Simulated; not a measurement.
```xyz
15
Lattice="3.689 0.000 0.000 -1.844 3.194 0.000 0.000 0.000 44.630" Properties=species:S:1:pos:R:3 subject="5-layer 1T-ZrSSe (AA) in a perpendicular field" method="plane-wave DFT, PBE-D3(BJ), built-in PAW (and 1 further level or step)" program="unnamed code" settings_of_one_run="cutoff 420 eV, 12×12×1 k-mesh, Fermi-Dirac occupations, smearing width 0.02585 eV, 5 layers, stack 5-layer 1T-ZrSSe (AA), PAW set soft 2" cost="6 runs, 27 min in all on 4 threads of Arm Neoverse V2, shared host (the runs of this entry)" notes="The program’s warnings: xc potential rough in thin density. Semilocal functionals give gaps that are too small, and excitons are not included. Spin-orbit coupling is left out." gap_without_field="0.445 eV" ionisation_energy_upper_face="5.72 eV" electron_affinity_upper_face="5.28 eV" step_between_the_vacuum_levels="-0.0362 eV" equivalent_conductor_thickness_atoms_held="25.6 Å"
Se    1.844    1.065    9.000
Zr    0.000    0.000   10.652
S     0.000    2.130   12.057
Se    1.844    1.065   14.903
Zr    0.000    0.000   16.549
S     0.000    2.130   17.954
Se    1.844    1.065   20.790
Zr    0.000    0.000   22.436
S     0.000    2.130   23.841
Se    1.844    1.065   26.678
Zr    0.000    0.000   28.324
S     0.000    2.130   29.730
Se    1.844    1.065   32.574
Zr    0.000    0.000   34.222
S     0.000    2.130   35.630
```

[Logs are printed without paths, hosts, clocks, repeated set-up lines and the standing remarks that a program may print on its own settings, such as how far it seeks lower states.]

[Hosts, paths, dates, database ids (printed as entryN), source tags and the programs' standing remarks are cut or masked in the printed files.]

[Maps of the electrostatic potential energy from the program leave out the sawtooth potential of an applied field or a dipole correction, so their vacuum need not be flat; planar profiles and work functions include it.]
